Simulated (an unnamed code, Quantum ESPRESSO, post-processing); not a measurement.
# Hf2CS2 MXene, 1 layer in a field-effect set-up, part 4 of 8

Wanted: induced charge and band edges of Hf2CS2 MXene, 1 layer beside a charged plate.

Quantum ESPRESSO 7.5; plane-wave DFT, PBE, GBRV ultrasoft pseudopotentials; geometry by the unnamed code with PAW datasets.

So far. Step 3 (Self-consistent run: neutral sheet, no gate): The run needed 26 iterations to bring the estimated error under 1e-07 Ry. Step 6 (Band structure: neutral sheet, no gate): By band count these two levels touch or overlap: there is no gap, and they are no band edges.

### Step 7. Self-consistent run: charge -0.0375 e against a gate

gate = .true. adds a charged plate at zgate that balances tot_charge; a barrier (block_1 to block_2, block_height) keeps the electrons off it, and dipfield leaves the far side free of field. Negative tot_charge adds electrons. The total energies that the log prints beside a gate are not used here.

Input file g1.in:

```
&control
  prefix = 'g1'
  outdir = './out'
  pseudo_dir = './pseudo'
  calculation = 'scf'
  tprnfor = .true.
  tefield = .true.
  dipfield = .true.
  gate = .true.
/
&system
  ibrav = 0
  nat = 5
  ntyp = 3
  ecutwfc = 40
  ecutrho = 200
  occupations = 'smearing'
  smearing = 'fd'
  degauss = 0.004
  edir = 3
  emaxpos = 0.193526
  eopreg = 0.01
  eamp = 0.0
  zgate = 0.205526
  block = .true.
  block_1 = 0.134655
  block_2 = 0.276397
  block_height = 2.0
  tot_charge = -0.0375
  nbnd = 26
/
&electrons
  conv_thr = 1e-07
  mixing_beta = 0.4
  electron_maxstep = 120
  mixing_mode = 'local-TF'
  startingpot = 'file'
/
ATOMIC_SPECIES
  S   32.0600  s_pbe_v1.4.uspp.F.UPF
  Hf  178.4900  hf_pbe_v1.uspp.F.UPF
  C   12.0110  c_pbe_v1.2.uspp.F.UPF
CELL_PARAMETERS angstrom
  3.43759458610820 0.00000000000000 -0.00000000000000
  -1.71879729305410 2.97704423948155 -0.00000000000000
  -0.00000000000000 -0.00000000000000 28.22029853050000
ATOMIC_POSITIONS crystal
  S   0.333333333333 0.666666666667 0.398023980849
  Hf  0.666666666667 0.333333333333 0.453102098691
  C   -0.000000000000 -0.000000000000 0.499999999186
  Hf  0.333333333333 0.666666666667 0.546897901573
  S   0.666666666667 0.333333333333 0.601976019701
K_POINTS automatic
  12 12 1 0 0 0
```

On the command line:

```sh
$ cp -r out/g0.save out/g1.save
$ OMP_NUM_THREADS=1 mpirun -n 4 pw.x -nk 4 -in g1.in > g1.out
```

Log:

```text
[banner, memory and clock lines left out]
Program PWSCF v.7.5 starts
[citation notice left out]

[...]
Message from routine setup:
[...]
bravais-lattice index     =            0
     lattice parameter (alat)  =       6.4961  a.u.
     unit-cell volume          =    1948.9386 (a.u.)^3
     number of atoms/cell      =            5
     number of atomic types    =            3
     number of electrons       =        40.04
     number of Kohn-Sham states=           26
     kinetic-energy cutoff     =      40.0000  Ry
     charge density cutoff     =     200.0000  Ry
     scf convergence threshold =      1.0E-07
     mixing beta               =       0.4000
     number of iterations used =            8  local-TF  mixing
     Exchange-correlation= SLA  PW   PBE  PBE
                           (   1   4   3   4   0   0   0)

[...]
PseudoPot. # 1 for S  read from file:
     ./pseudo/s_pbe_v1.4.uspp.F.UPF
     Pseudo is Ultrasoft + core correction, Zval =  6.0
     Generated by new atomic code, or converted to UPF format
     Using radial grid of  907 points,  6 beta functions with:
                l(1) =   0
                l(2) =   0
                l(3) =   1
                l(4) =   1
                l(5) =   2
                l(6) =   2
     Q(r) pseudized with  8 coefficients,  rinner =    1.300   1.300   1.300
                                                       1.300   1.300

     PseudoPot. # 2 for Hf read from file:
     ./pseudo/hf_pbe_v1.uspp.F.UPF
     Pseudo is Ultrasoft + core correction, Zval = 12.0
     Generated by new atomic code, or converted to UPF format
     Using radial grid of  921 points,  8 beta functions with:
                l(1) =   0
                l(2) =   0
                l(3) =   0
                l(4) =   1
                l(5) =   1
                l(6) =   2
                l(7) =   2
                l(8) =   3
     Q(r) pseudized with  6 coefficients,  rinner =    1.200   1.200   1.200
                                                       1.200   1.200   1.200
                                                       1.200

     PseudoPot. # 3 for C  read from file:
     ./pseudo/c_pbe_v1.2.uspp.F.UPF
     Pseudo is Ultrasoft + core correction, Zval =  4.0
     Generated by new atomic code, or converted to UPF format
     Using radial grid of  721 points,  4 beta functions with:
                l(1) =   0
                l(2) =   0
                l(3) =   1
                l(4) =   1
     Q(r) pseudized with  8 coefficients,  rinner =    1.100   1.100   1.100

     atomic species   valence    mass     pseudopotential
     S                 6.00    32.06000     S ( 1.00)
     Hf               12.00   178.49000     Hf( 1.00)
     C                 4.00    12.01100     C ( 1.00)

      6 Sym. Ops. (no inversion) found

                                    s                        frac. trans.

      isym =  1     identity

 cryst.   s( 1) = (     1          0          0      )
                  (     0          1          0      )
                  (     0          0          1      )

 cart.    s( 1) = (  1.0000000  0.0000000  0.0000000 )
                  (  0.0000000  1.0000000  0.0000000 )
                  (  0.0000000  0.0000000  1.0000000 )

      isym =  2     120 deg rotation - cryst. axis [0,0,1]

 cryst.   s( 2) = (     0          1          0      )
                  (    -1         -1          0      )
                  (     0          0          1      )

 cart.    s( 2) = ( -0.5000000 -0.8660254  0.0000000 )
                  (  0.8660254 -0.5000000  0.0000000 )
                  (  0.0000000  0.0000000  1.0000000 )

      isym =  3     120 deg rotation - cryst. axis [0,0,-1]

 cryst.   s( 3) = (    -1         -1          0      )
                  (     1          0          0      )
                  (     0          0          1      )

 cart.    s( 3) = ( -0.5000000  0.8660254  0.0000000 )
                  ( -0.8660254 -0.5000000  0.0000000 )
                  (  0.0000000  0.0000000  1.0000000 )

      isym =  4     inv. 180 deg rotation - cart. axis [1,0,0]

 cryst.   s( 4) = (    -1          0          0      )
                  (     1          1          0      )
                  (     0          0          1      )

 cart.    s( 4) = ( -1.0000000  0.0000000  0.0000000 )
                  (  0.0000000  1.0000000  0.0000000 )
                  (  0.0000000  0.0000000  1.0000000 )

      isym =  5     inv. 180 deg rotation - cryst. axis [0,1,0]

 cryst.   s( 5) = (     1          1          0      )
                  (     0         -1          0      )
                  (     0          0          1      )

 cart.    s( 5) = (  0.5000000  0.8660254  0.0000000 )
                  (  0.8660254 -0.5000000  0.0000000 )
                  (  0.0000000  0.0000000  1.0000000 )

      isym =  6     inv. 180 deg rotation - cryst. axis [1,1,0]

 cryst.   s( 6) = (     0         -1          0      )
                  (    -1          0          0      )
                  (     0          0          1      )

 cart.    s( 6) = (  0.5000000 -0.8660254  0.0000000 )
                  ( -0.8660254 -0.5000000  0.0000000 )
                  (  0.0000000  0.0000000  1.0000000 )

[...]
number of k points=    19  Fermi-Dirac smearing, width (Ry)=  0.0040
[...]
Dense  grid:    93235 G-vectors     FFT dimensions: (  30,  30, 243)

     Smooth grid:    66485 G-vectors     FFT dimensions: (  27,  27, 216)

[...]
Dipole               -0.3221 Ry au,         -0.8187 Debye
[...]
total energy              =    -382.66295865 Ry
     estimated scf accuracy    <       0.00000122 Ry

     iteration # 15     ecut=    40.00 Ry     beta= 0.40
[...]
[...]
------------------
[...]
negative rho (up, down):  2.217E-01 0.000E+00

[...]
Dipole               -0.3221 Ry au,         -0.8186 Debye
[...]
total energy              =    -382.66295873 Ry
     estimated scf accuracy    <       0.00000037 Ry

     iteration # 16     ecut=    40.00 Ry     beta= 0.40
[...]
[...]
------------------
[...]
negative rho (up, down):  2.217E-01 0.000E+00

[...]
Dipole               -0.3224 Ry au,         -0.8195 Debye
[...]
total energy              =    -382.66295875 Ry
     estimated scf accuracy    <       0.00000018 Ry

     iteration # 17     ecut=    40.00 Ry     beta= 0.40
[...]
[...]
------------------
[...]
negative rho (up, down):  2.217E-01 0.000E+00

[...]
Dipole               -0.3220 Ry au,         -0.8185 Debye
[...]
End of self-consistent calculation

          k = 0.0000 0.0000 0.0000 (  8447 PWs)   bands (ev):

   -62.4622 -62.4193 -31.3092 -31.0221 -31.0136 -31.0136 -30.9589 -30.9589
   -13.8397 -13.4800 -10.9481  -6.0273  -3.8297  -3.5925  -3.5925  -2.1828
    -2.1828  -1.5207  -0.4818  -0.4818   0.7336   0.7336   1.0194   2.5117
     2.5643   2.5643

     occupation numbers
     1.0000   1.0000   1.0000   1.0000   1.0000   1.0000   1.0000   1.0000
     1.0000   1.0000   1.0000   1.0000   1.0000   1.0000   1.0000   1.0000
     1.0000   1.0000   0.0006   0.0006   0.0000   0.0000   0.0000   0.0000
     0.0000   0.0000

          k = 0.0000 0.0962 0.0000 (  8415 PWs)   bands (ev):

   -62.4612 -62.4184 -31.3021 -31.0533 -31.0202 -31.0068 -30.9780 -30.9625
   -13.7487 -13.4203 -10.9390  -5.8953  -4.1902  -3.5392  -3.2148  -2.6921
    -2.1922  -1.3133  -1.1895  -0.8206   0.6318   1.0690   1.3050   2.4830
     2.6991   2.8133

     occupation numbers
     1.0000   1.0000   1.0000   1.0000   1.0000   1.0000   1.0000   1.0000
     1.0000   1.0000   1.0000   1.0000   1.0000   1.0000   1.0000   1.0000
     1.0000   0.9996   0.9964   0.2394   0.0000   0.0000   0.0000   0.0000
     0.0000   0.0000

[...]
the Fermi energy is    -0.8835 ev

!    total energy              =    -382.66295871 Ry
     estimated scf accuracy    <       0.00000009 Ry
     smearing contrib. (-TS)   =      -0.00045999 Ry
     internal energy E=F+TS    =    -382.66249872 Ry

     The total energy is F=E-TS. E is the sum of the following terms:
     one-electron contribution =   -2867.05271391 Ry
     hartree contribution      =    1433.83918545 Ry
     xc contribution           =    -172.07194030 Ry
     ewald contribution        =    1228.21046939 Ry
     electric field correction =       0.00066870 Ry
     gate field correction     =      -5.58816804 Ry

     convergence has been achieved in  17 iterations

     negative rho (up, down):  2.217E-01 0.000E+00

     Forces acting on atoms (cartesian axes, Ry/au):

     atom    1 type  1   force =     0.00000000    0.00000000   -0.00228716
     atom    2 type  2   force =     0.00000000    0.00000000    0.00451507
     atom    3 type  3   force =     0.00000000    0.00000000   -0.00274924
     atom    4 type  2   force =     0.00000000    0.00000000    0.00153932
     atom    5 type  1   force =     0.00000000    0.00000000   -0.00101799
     The non-local contrib.  to forces
     atom    1 type  1   force =     0.00000000    0.00000000    0.12133597
     atom    2 type  2   force =     0.00000000    0.00000000    0.01274036
     atom    3 type  3   force =     0.00000000    0.00000000   -0.00558816
     atom    4 type  2   force =     0.00000000   -0.00000000   -0.01914850
     atom    5 type  1   force =     0.00000000   -0.00000000   -0.12959490
     The ionic contribution  to forces
     atom    1 type  1   force =     0.00000000   -0.00000000  -50.87053284
     atom    2 type  2   force =    -0.00000000    0.00000000  -49.95922584
     atom    3 type  3   force =     0.00000000   -0.00000000   -0.00000015
     atom    4 type  2   force =     0.00000000   -0.00000000   49.95922601
     atom    5 type  1   force =    -0.00000000    0.00000000   50.87053282
     The local contribution  to forces
     atom    1 type  1   force =     0.00000000   -0.00000000   50.67991139
     atom    2 type  2   force =    -0.00000000    0.00000000   49.82366824
     atom    3 type  3   force =     0.00000000    0.00000000   -0.03567527
     atom    4 type  2   force =     0.00000000   -0.00000000  -50.03930210
     atom    5 type  1   force =    -0.00000000    0.00000000  -50.78944338
     The core correction contribution to forces
     atom    1 type  1   force =    -0.00000000    0.00000000   -0.00580599
     atom    2 type  2   force =     0.00000000   -0.00000000   -0.00160410
     atom    3 type  3   force =     0.00000000   -0.00000000    0.00004391
     atom    4 type  2   force =    -0.00000000    0.00000000    0.00141025
     atom    5 type  1   force =     0.00000000   -0.00000000    0.00626143
     The Hubbard contrib.    to forces
     atom    1 type  1   force =     0.00000000    0.00000000    0.00000000
     atom    2 type  2   force =     0.00000000    0.00000000    0.00000000
     atom    3 type  3   force =     0.00000000    0.00000000    0.00000000
     atom    4 type  2   force =     0.00000000    0.00000000    0.00000000
     atom    5 type  1   force =     0.00000000    0.00000000    0.00000000
     The SCF correction term to forces
     atom    1 type  1   force =    -0.00000000   -0.00000000    0.00013296
     atom    2 type  2   force =     0.00000000    0.00000000    0.00081171
     atom    3 type  3   force =     0.00000000    0.00000000    0.00048456
     atom    4 type  2   force =    -0.00000000   -0.00000000    0.00025569
     atom    5 type  1   force =     0.00000000   -0.00000000    0.00011293

     Gate contribution to forces:
     atom    1 type  1   force =     0.00000000    0.00000000    0.04758090
     atom    2 type  2   force =     0.00000000    0.00000000    0.07811693
     atom    3 type  3   force =     0.00000000    0.00000000    0.02120119
     atom    4 type  2   force =     0.00000000    0.00000000    0.04909020
     atom    5 type  1   force =     0.00000000    0.00000000    0.01602266

     Total force =     0.006048     Total SCF correction =     0.000995
     SCF correction compared to forces is large: reduce conv_thr to get better values

[...]
```

Read from the output:

| Item | Value |
| --- | --- |
| Fermi energy | -0.8835 eV |

Routines nest. By routine:

```csv
routine,calls
PWSCF,1
electrons,1
c_bands,17
cegterg,85
h_psi,380
fftw,14042
vloc_psi,380
sum_band,17
mix_rho,17
ffts,2003
sum_band:loo,17
newd,18
addusdens,17
calbec,485
```

The run needed 17 iterations to bring the estimated error under 1e-07 Ry.

### Step 8. Valence density

Input file g1.rho.in:

```
&inputpp
  prefix = 'g1'
  outdir = './out'
  filplot = 'g1.rho.dat'
  plot_num = 0
/
```

On the command line:

```sh
$ OMP_NUM_THREADS=1 mpirun -n 4 pp.x -in g1.rho.in > g1.rho.out
```

This step gave:

| Property | Result |
| --- | --- |
| electrons by integration | 40.04 e |

The density integrates to 40.037 electrons, as the 40.04 of the input ask.

### Step 9. Potential by pp.x

The potential should show the barrier, the kink at the plate, the step of the dipole correction and a flat far side.

Input file g1.pot.in:

```
&inputpp
  prefix = 'g1'
  outdir = './out'
  filplot = 'g1.pot.dat'
  plot_num = 11
/
```

On the command line:

```sh
$ OMP_NUM_THREADS=1 mpirun -n 4 pp.x -in g1.pot.in > g1.pot.out
```

Log:

```text
[banner, memory and clock lines left out]
Program POST-PROC v.7.5 starts
[citation notice left out]

[...]
./out/g1.save/

[...]
negative rho (up, down):  2.217E-01 0.000E+00

     Adding external electric field

     Computed dipole along edir(3) :
        Dipole               -0.3220 Ry au,         -0.8185 Debye
        Dipole field         -0.0021 Ry au,

        Potential amp.        0.2193 Ry
        Total length         52.7953 bohr

     Calling punch_plot, plot_num =  11

     Adding external electric field

     Computed dipole along edir(3) :
        Dipole               -0.3220 Ry au,         -0.8185 Debye
        Dipole field         -0.0021 Ry au,

        Potential amp.        0.2193 Ry
        Total length         52.7953 bohr

     Writing data to file  g1.pot.dat
     Message from routine chdens:
     namelist plot not found or invalid, exiting
```

Electrostatic potential energy of an electron, with the sawtooth; zero at the Fermi level. The potential energy, planar mean by z:

```csv
z (Å),"potential energy, planar mean (eV)"
0,6.19
1,6.19
2,6.19
3,6.19
4,25.5
5,33.4
6,30.5
7,31.2
8,4.63
9,5.25
10,4.99
11,-8.04
12,-5.06
13,-5.86
14,-6.93
15,-5.86
16,-5.57
17,-10.3
18,4.43
19,6.11
20,6.18
21,6.19
22,6.19
23,6.19
24,6.19
25,6.19
26,6.19
27,6.19
28,6.19
```

### Step 10. Induced charge

The planar mean oscillates, so the rows of the table below give means over windows of 1 Å about each position, cut where the curve ends. Its maxima inside the range that stand out by 2 % of the span (Å: e/Å³): 10.3: 0.00256, 13.5: 2.4e-4, 14.2: 2.9e-4, 16.1: 9.7e-5. Its minima: 12.4: -4.5e-4, 13.8: 1.6e-4, 15.1: -1.6e-4.

Table of planar mean by z; means over each step:

z (Å), planar mean (e/Å³) and a bar from the least value:
```
        5    0.00000 #
        6    0.00000 #
        7   -0.00001 #
        8    0.00002 ##
        9    0.00042 ########
       10    0.00196 ##############################
       11    0.00111 ##################
       12    0.00001 ##
       13   -0.00002 #
       14    0.00021 #####
       15   -0.00010 
       16    0.00003 ##
       17    0.00004 ##
       18   -0.00002 #
       19    0.00000 #
       20    0.00000 #
       21    0.00000 #
```

Table of running integral, electrons below z by z:

```csv
z (Å),"running integral, electrons below z (e/Å²)"
6,-1.3e-7
7,-1.9e-6
8,-7.7e-6
9,1.4e-4
10,0.00131
11,0.00326
12,0.00368
13,0.00343
14,0.00361
15,0.00368
16,0.00361
17,0.00368
18,0.00368
19,0.00367
20,0.00366
21,0.00366
22,0.00366
23,0.00366
24,0.00366
25,0.00366
26,0.00366
27,0.00366
28,0.00366
```

(Continued in part 5 of 8.)

[Logs are printed without paths, hosts, clocks, repeated set-up lines and the standing remarks that a program may print on its own settings, such as how far it seeks lower states.]

[Hosts, paths, dates, database ids (printed as entryN), source tags and the programs' standing remarks are cut or masked in the printed files.]

[Maps of the electrostatic potential energy from the unnamed code leave out the sawtooth potential of an applied field or a dipole correction, so their vacuum need not be flat; planar profiles and work functions include it.]
